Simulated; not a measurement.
System: Pt(110) monolayer.

The cell holds 1 atom: 1 Pt. Its edges and angles: a = 3.920 Å, b = 2.772 Å, c = 18.000 Å, α = 90.0°, β = 90.0°, γ = 90.0°. Vacuum lies along c.

```
Pt
1.0
     3.92000    0.00000    0.00000
     0.00000    2.77186    0.00000
     0.00000    0.00000   18.00000
Pt
1
Cartesian
  1.9600 1.3859 9.0000
```

Computed with an electronic-structure code: plane-wave DFT, PBE, built-in PAW. Settings: metal Pt, face 110, setting 1 layer. The main runs have no spin polarisation; a magnetic state could lie lower and would change these results.

Running mean over 1.386 Å of the planar mean; the ramp of the sawtooth is left out.

Q: Predict the electron's electrostatic potential energy less the Fermi level against z.

In the vacuum the potential turns flat, and its height over the Fermi level, 6.23 eV, is the work function of the face beside that plateau.

Electron's electrostatic potential energy less the Fermi level against z:

| z (Å) | electron's electrostatic potential energy less the Fermi level (eV) |
| --- | --- |
| 3.0 | 6.23 |
| 3.5 | 6.23 |
| 4.0 | 6.23 |
| 4.5 | 6.23 |
| 5.0 | 6.23 |
| 5.5 | 6.23 |
| 6.0 | 6.21 |
| 6.5 | 6.16 |
| 7.0 | 5.93 |
| 7.5 | 4.95 |
| 8.0 | 1.15 |
| 8.5 | -4.85 |
| 9.0 | -8.03 |
| 9.5 | -4.85 |
| 10.0 | 1.15 |
| 10.5 | 4.95 |
| 11.0 | 5.93 |
| 11.5 | 6.16 |
| 12.0 | 6.21 |
| 12.5 | 6.23 |
| 13.0 | 6.23 |
| 13.5 | 6.23 |
| 14.0 | 6.23 |
| 14.5 | 6.23 |
| 15.0 | 6.23 |

Wall times in the study that this comes from, which may hold more runs than are used here (PBE, Pt, k-mesh 11×15×1, cutoff 420 eV):

| run | atoms | hardware | runs | wall time |
| --- | --- | --- | --- | --- |
| SCF | 1 | 2 threads of Arm Neoverse N1, overloaded host | 1 | 30 s |
| SCF | 2 | 2 threads of Arm Neoverse N1, overloaded host | 1 | 53 s |
| SCF | 3 | 2 threads of Arm Neoverse N1, overloaded host | 1 | 85 s |
| SCF | 4 | 2 threads of Arm Neoverse N1, overloaded host | 1 | 11 min |
| SCF | 5 | 2 threads of Arm Neoverse N1, overloaded host | 1 | 12 min |
| SCF | 6 | 2 threads of Arm Neoverse N1, shared host | 1 | 3.3 min |
| SCF | 8 | 2 threads of Arm Neoverse N1, shared host | 1 | 5.2 min |
| SCF | 10 | 2 threads of Arm Neoverse N1, shared host | 1 | 5.5 min |
| SCF | 13 | 2 threads of Arm Neoverse N1, shared host | 1 | 8 min |
| SCF | 7 | 2 threads of Arm Neoverse N1, overloaded host | 2 | 5.1 to 7.3 min each |
| SCF | 7 | 2 threads of Arm Neoverse N1, shared host | 1 | 6.1 min |
| SCF (altered settings) | 1 | 2 threads of Arm Neoverse N1, shared host | 1 | 16 s |

[Logs are printed without paths, hosts, clocks, repeated set-up lines and the standing remarks that a program may print on its own settings, such as how far it seeks lower states.]

[Hosts, paths, dates, database ids (printed as entryN), source tags and the programs' standing remarks are cut or masked in the printed files.]

[Maps of the electrostatic potential energy from the program leave out the sawtooth potential of an applied field or a dipole correction, so their vacuum need not be flat; planar profiles and work functions include it.]
